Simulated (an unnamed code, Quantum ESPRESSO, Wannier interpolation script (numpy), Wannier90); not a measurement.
## Berry curvature and Hall response of 2H YF2 monolayer

Wanted: a Wannier model of 2H YF2 monolayer with spin–orbit coupling, checked against the run, and its Hall response.

Main program and level: unnamed code; PBE, plane waves, spinors with spin–orbit coupling; Wannier interpolation.

## (1) Set-up

The cell holds 3 atoms: 1 Y and 2 F. Cell: a = 3.147 Å, b = 3.147 Å, c = 16.200 Å, α = 90.0°, β = 90.0°, γ = 120.0°. own sheet built from covalent radii, 13 A of vacuum; start for a relaxation. Vacuum lies along c.

 

## (2) Coarse relaxation

The built sheet is only a guess, so atoms and in-plane cell are relaxed first, cheaply: no spin–orbit coupling and a coarse mesh. The height of the cell is held.

input.yaml reads:

```yaml
crystal:
  lattice:
    - [3.14678, 0.0, 0.0]
    - [-1.57339, 2.725191, 0.0]
    - [0.0, 0.0, 16.2]
  atoms:
    - { symbol: "Y", position: [0.0, 0.0, 0.5], spin: 1.0 }
    - { symbol: F, position: [0.33333333, 0.66666667, 0.59873771] }
    - { symbol: F, position: [0.33333333, 0.66666667, 0.40126229] }
magnetization:
  spin_polarized: true
kpoints:
  mp_grid: { grid: [6, 6, 1] }
scf:
  occupations: { method: fermi_dirac, width: 0.05 }
  max_iter: 100
  lower_state_search: "off"
hamiltonian:
  xc: pbe
  pseudopotentials: { kind: paw, paw: { folder: soft_1 } }
relax:
  adjacent_minimum: "off"
  f_tol: 0.05
  max_steps: 40
  cell: { fix: [c, alpha, beta] }
```

Run with:

```
dft run input.yaml --threads 4 --pin off --max-ram 10240MiB --backend cpu --events-out ev --progress --plain --runs-dir out
```

Numbers of over 12 decimals in the logs are rounded to 6 here.

The log of the run:

```text
Engine: dft, aarch64-unknown-linux-gnu
Pseudopotentials: kind: paw
Pseudopotential: Y, paw, valence charge 11, recommended cutoff 420 eV (normal), soft_1/Y.paw
Pseudopotential: F, paw, valence charge 7, recommended cutoff 420 eV (normal), soft_1/F.paw
Functional definition: PBE
  parameter kappa = 0.804
  parameter beta = 0.066725
[...]
cell:  # Å, volume = 163.0030 Å³
    - [3.408591, 0, 0.0]
    - [-1.704296, 2.951927, 0.0]
    - [0.0, 0.0, 16.2]
  atoms:
    - { symbol: Y, position: [3.7007434429898743e-17, 3.289549685743081e-17, 0.5] }
    - { symbol: F, position: [0.333333, 0.666667, 0.580307] }
    - { symbol: F, position: [0.333333, 0.666667, 0.419693] }
[key lines of the parts left out:]
SCF converged after 6 iterations
Magnetization: 1.0000 μB (13.0000 up, 12.0000 down)
Free energy (F): -5469.687804 eV
Fermi energy:    0.378173 eV
P = ⅓ Tr σ = 0.0017 GPa (0.017 kbar)
```

Run time: 6.3 s. Hardware: 4 threads of Arm Neoverse V2, shared host; peak memory 0.39 GiB; 22 s of CPU time.

Step by step:

| step | energy less that of the first step (eV) | largest force component (eV/Å) | pressure (GPa) | volume (Å³) |
| --- | --- | --- | --- | --- |
| 1 | 0.0000 | 1.9492 | -0.21 | 138.92 |
| 2 | -0.5972 | 0.4151 | 1.84 | 144.76 |
| 3 | -0.7882 | 0.0292 | 0.19 | 158.91 |
| 4 | -0.7889 | 0.0075 | -0.08 | 160.24 |
| 5* | -0.8290 | 0.0038 | 0.34 | 160.24 |
| 6 | -0.8320 | 0.0104 | 0.07 | 162.52 |
| 7 | -0.8318 | 0.0024 | 0.00 | 163.00 |
| 8* | -0.8335 | 0.0022 | 0.00 | 163.00 |

Relaxation steps marked * repeat the geometry before them on a plane-wave basis chosen anew for their cell, so energy and pressure can jump there.

Forces are held to the 12 operations that the run works with; a distortion that breaks them can't arise in this run.

| cell as run | before | after | change |
| --- | --- | --- | --- |
| a (Å) | 3.147 | 3.409 | +8.3 % |
| b (Å) | 3.147 | 3.409 | +8.3 % |

The atoms that moved most (Å, along periodic axes as changes of fractional coordinates times the final cell, across vacuum about the mean position):

| atom | dx | dy | dz | length |
| --- | --- | --- | --- | --- |
| F3 | 0.000 | 0.000 | 0.299 | 0.299 |
| F2 | 0.000 | 0.000 | -0.299 | 0.299 |

Final coordinates:

```
Y F
1.0
     3.40859    0.00000    0.00000
    -1.70430    2.95193    0.00000
     0.00000    0.00000   16.20000
Y F
1 2
Direct
  0.00000 0.00000 0.50000
  0.33333 0.66667 0.58031
  0.33333 0.66667 0.41969
```

## (3) Relaxation

A finer mesh and a tighter force limit carry the relaxation on; a new start also renews the basis for the changed cell.

input.yaml, the sections that differ from step 2:

```yaml
crystal:
  lattice:
    - [3.408591411, 0.0, 0.0]
    - [-1.7042957055, 2.9519267531, 0.0]
    - [0.0, 0.0, 16.2]
  atoms:
    - { symbol: "Y", position: [0.0, 0.0, 0.5], spin: 1.0 }
    - { symbol: F, position: [0.3333333333, 0.6666666667, 0.5803073375] }
    - { symbol: F, position: [0.3333333333, 0.6666666667, 0.4196926625] }
kpoints:
  mp_grid: { grid: [8, 8, 1] }
relax:
  adjacent_minimum: "off"
  f_tol: 0.01
  max_steps: 60
  cell: { fix: [c, alpha, beta] }
# magnetization, scf, hamiltonian: as in step 2
```

The log of the run:

```text
[...]
Crystal: 3 atoms, lattice volume = 163.003 Å³
Basis set: ecut = 420 eV, 3187 PW (Γ), exchange–correlation on 48×48×240 points (8 copies of the dense FFT grid, shifted against one another)
Bands: 17, of which v1, the nominal top of the filled ones, is band 13 counted from 1 (12 counted from 0)
Symmetry: 12 space group operations
[...]
--- Relaxed structure (1 steps of the walk, 1 accepted, 1 SCFs on fresh bases) ---
[...]
cell:  # Å, volume = 163.0030 Å³
    - [3.408591, 0.0, 0.0]
    - [-1.704296, 2.951927, 0.0]
    - [0.0, 0.0, 16.2]
  atoms:
    - { symbol: Y, position: [0.0, -2.8783559898885975e-17, 0.500000] }
    - { symbol: F, position: [0.333333, 0.666667, 0.580307] }
    - { symbol: F, position: [0.333333, 0.666667, 0.419693] }
[key lines of the parts left out:]
SCF converged after 5 iterations
Magnetization: 1.0000 μB (13.0000 up, 12.0000 down)
Free energy (F): -5469.688013 eV
Fermi energy:    0.386879 eV
P = ⅓ Tr σ = 0.0011 GPa (0.011 kbar)
```

The job ended after 2.4 s (4 threads; peak memory 0.4 GiB; 8.9 s of CPU time).

Little changed from the start: no atom moved by 0.005 Å and no cell edge by 0.1 %.

The relaxations use PAW potentials, the runs below norm-conserving ones.

## (4) Self-consistent run

Without spin–orbit coupling the anomalous Hall conductivity of a collinear magnet vanishes, so the run uses two-component states. It also sets the energy scale for the windows of the Wannier step. With the coupling on, the direction of the moments lowers the symmetry and decides which components may be finite. A path through the zone is solved too, as a test for the model.

Starting order: parallel moments, majority spin along (0.00, 0.00, 1.00).

input.yaml reads:

```yaml
crystal:
  lattice:
    - [3.408591411, 0.0, 0.0]
    - [-1.7042957055, 2.9519267531, 0.0]
    - [0.0, 0.0, 16.2]
  atoms:
    - { symbol: "Y", position: [0.0, 0.0, 0.5], spin: 1.0, spin_axis: [0.0, 0.0, 1.0] }
    - { symbol: F, position: [0.3333333333, 0.6666666667, 0.5803073375] }
    - { symbol: F, position: [0.3333333333, 0.6666666667, 0.4196926625] }
kpoints:
  mp_grid: { grid: [7, 7, 1] }
  band_path:
    path:
      - [0.0, 0.0, 0.0]
      - [0.5, 0.0, 0.0]
      - [0.3333333333, 0.3333333333, 0.0]
      - [0.0, 0.0, 0.0]
    npoints: 15
scf:
  occupations: { method: fermi_dirac, width: 0.05 }
  n_extra_bands: 13
  max_iter: 120
  lower_state_search: "off"
hamiltonian:
  xc: pbe
  pseudopotentials: { kind: nc_fr }
magnetization:
  noncollinear: true
  spin_orbit: true
basis:
  ecutwfc: 910.0
output:
  write_bands: true
  eigenvalues: true
checkpoint:
  write: ck
```

The log of the run:

```text
Warning: basis.ecutwfc = 910 eV is below the records' recommended 1142.878222 eV, and the density's cutoff is lower with it unless basis.ecutrho_ratio is high enough to keep the records' density cutoff: compare with a run at a higher cutoff
[...]
Crystal: 3 atoms, lattice volume = 163.003 Å³
Basis set: ecut = 910 eV, 10225 PW (Γ)
Bands: 38, of which v1, the nominal top of the filled ones, is band 25 counted from 1 (24 counted from 0)
Symmetry: 6 space group operations + 6 with time reversal
[...]
k-points: 12 of 49 (time reversal used)
Projection manifold: j_resolved (fully-relativistic pseudo-atomic orbitals)
[...]
Starting moments: Σ|m| = 1 μB on 1 of 3 sites
[...]
SCF iter   1: F=—  HF=-2458.041172 eV  |F-HF|=—  |Δ(HF+E_count)|=         —  Δρ=5.26e-2  dr2=4.52e0  dr2_m=2.07e-1  ethr=3.10e-3  |M|=8.23e-1 ∫|m|=8.23e-1 μB  |m|>n=1.8e-1 m-floor=1.8e-1 τ_xc=0.0e0 mc-row=1.8e-1  β_m=0.30  ⟨swp⟩=8.6  Hψ=2731  notcnv=0  defer=39
[...]
SCF iter  13: F=-2457.000044 eV  HF=-2457.000044 eV  |F-HF|=1.79e-10  |Δ(HF+E_count)|=   1.05e-8  Δρ=9.43e-7  dr2=3.52e-10  dr2_m=3.32e-10  ethr=6.55e-12  |M|=1.00e0 ∫|m|=1.00e0 μB  |m|>n=9.4e-3 m-floor=9.4e-3 τ_xc=3.4e-3 mc-row=9.4e-3 uncertified=2224  ⟨swp⟩=2.2  Hψ=1592  notcnv=0
SCF 1 converged in 13 iterations: F = -2457.000044 eV  dr2 = 3.52e-10
NSCF: frozen V_eff on 46 k-points
SCF converged after 13 iterations
Magnetization: |M| = 0.9999 μB,  M = (-0.0000, +0.0000, +0.9999) μB
Absolute magnetization: 1.0014 μB (∫|m|)
  site 0: m = (-0.0000, +0.0000, +0.2619) μB, |m| = 0.2619 μB  (R = 0.97 Å)
  site 1: m = (-0.0000, -0.0000, +0.0373) μB, |m| = 0.0373 μB  (R = 0.97 Å)
  site 2: m = (-0.0000, -0.0000, +0.0373) μB, |m| = 0.0373 μB  (R = 0.97 Å)
Free energy (F): -2457.000044 eV
[...]
Internal energy: -2457.000043 eV  (E = F + TS)
E sigma→0 (E₀):  -2457.000044 eV
Entropy (-TS):   -0.000001 eV (-0.000 meV/atom)
Fermi energy:    0.412537 eV
[...]
--- Band table (eV; the first three rows and the last of 12) ---
  k-point 0: bands = [... 21 lower, -6.6004, -6.0103, -5.9594, -0.5959, 0.9262, 1.6858, 1.9996, 2.3662, ... 9 higher]
  k-point 1: bands = [... 21 lower, -6.6755, -5.9765, -5.9233, -0.3624, 1.2824, 1.7946, 2.0169, 2.6488, ... 9 higher]
  k-point 2: bands = [... 21 lower, -6.6317, -5.9714, -5.9160, -0.3214, 1.2150, 2.5076, 2.6116, 2.8426, ... 9 higher]
  k-point 11: bands = [... 21 lower, -6.5283, -6.0388, -5.9846, -0.1994, 1.4266, 2.6921, 3.1189, 3.2573, ... 9 higher]
```

The job ended after 45 s (4 threads; peak memory 1.6 GiB).

This step gave:

* Fermi energy: 0.4125 eV
* gap, the smaller of mesh and path: 1.106 eV
* magnetization: 0.9999 μB

Spin moment about the atom, smooth weight 0.5 Å wide by atom:

| atom | x (μB) | y (μB) | z (μB) | size |
| --- | --- | --- | --- | --- |
| Y1 | 0.000 | 0.000 | 0.356 | 0.356 |
| F2 | 0.000 | 0.000 | 0.092 | 0.092 |
| F3 | 0.000 | 0.000 | 0.092 | 0.092 |

The run ends ferromagnetic, in the typed pattern.

The cutoff lies under the one recommended for these potentials, to save time; total energies need not be converged at it.

## (5) Topological invariants

The run restarts from the converged density, follows the filled states over planes of the zone, and reads parities where the symmetry of the state allows it.

input.yaml, the sections that differ from step 4:

```yaml
kpoints:
  mp_grid: { grid: [7, 7, 1] }
checkpoint:
  read: ck
output:
  topological_invariants: true
# crystal, scf, hamiltonian, magnetization, basis: as in step 4
```

The log of the run:

```text
[...]
Crystal: 3 atoms, lattice volume = 163.003 Å³
Basis set: ecut = 910 eV, 10225 PW (Γ)
Bands: 38, of which v1, the nominal top of the filled ones, is band 25 counted from 1 (24 counted from 0)
Symmetry: 6 space group operations + 6 with time reversal
[...]
k-points: 12 of 49 (time reversal used)
[...]
the run has no time-reversal symmetry; each plane has a Chern number C
  bands 25 and 26 are separated throughout the plane, as estimated from the states at the SCF's k-points
  smallest direct gap kept (no minimum is searched for): 1.4614 eV, known to 1.1e-3 eV, at k = (0.5000, 0.9948, 0.0000) in reciprocal vectors
  plane       C
  k3 = 0      0
[key lines of the parts left out:]
Converged-ψ floor refinement (derivative, response, wavefunction or occupation consumer): ⟨swp⟩=10.1  Hψ=2475  notcnv=0
SCF converged after 2 iterations
Magnetization: |M| = 0.9999 μB,  M = (-0.0000, -0.0000, +0.9999) μB
Free energy (F): -2457.000044 eV
Fermi energy:    0.412494 eV
```

It took 43 s on 4 threads; peak memory 1.5 GiB; 2.7 min of CPU time.

Planes of the zone:

| normal | place | result |
| --- | --- | --- |
| b3 | centre | Chern number 0 |

All planes carry Chern number 0, so the filled bands give no quantised Hall current.

(Part 1 of 2 ends here.)

[Logs and program files are shortened in this print: banners, set-up blocks, solver, clock and traceback lines can be left out without a mark of their own.]

[Logs are printed without paths, hosts, clocks, repeated set-up lines and the standing remarks that a program may print on its own settings, such as how far it seeks lower states.]

[Hosts, paths, dates, database ids (printed as entryN), source tags and the programs' standing remarks are cut or masked in the printed files.]

[Where a cell is said to come from a database of computed structures, the database is the Materials Project.]

[Lattice constants of own cells that a recipe calls measured were typed without a cited source.]

[This study's Quantum ESPRESSO runs used version 7.5.]
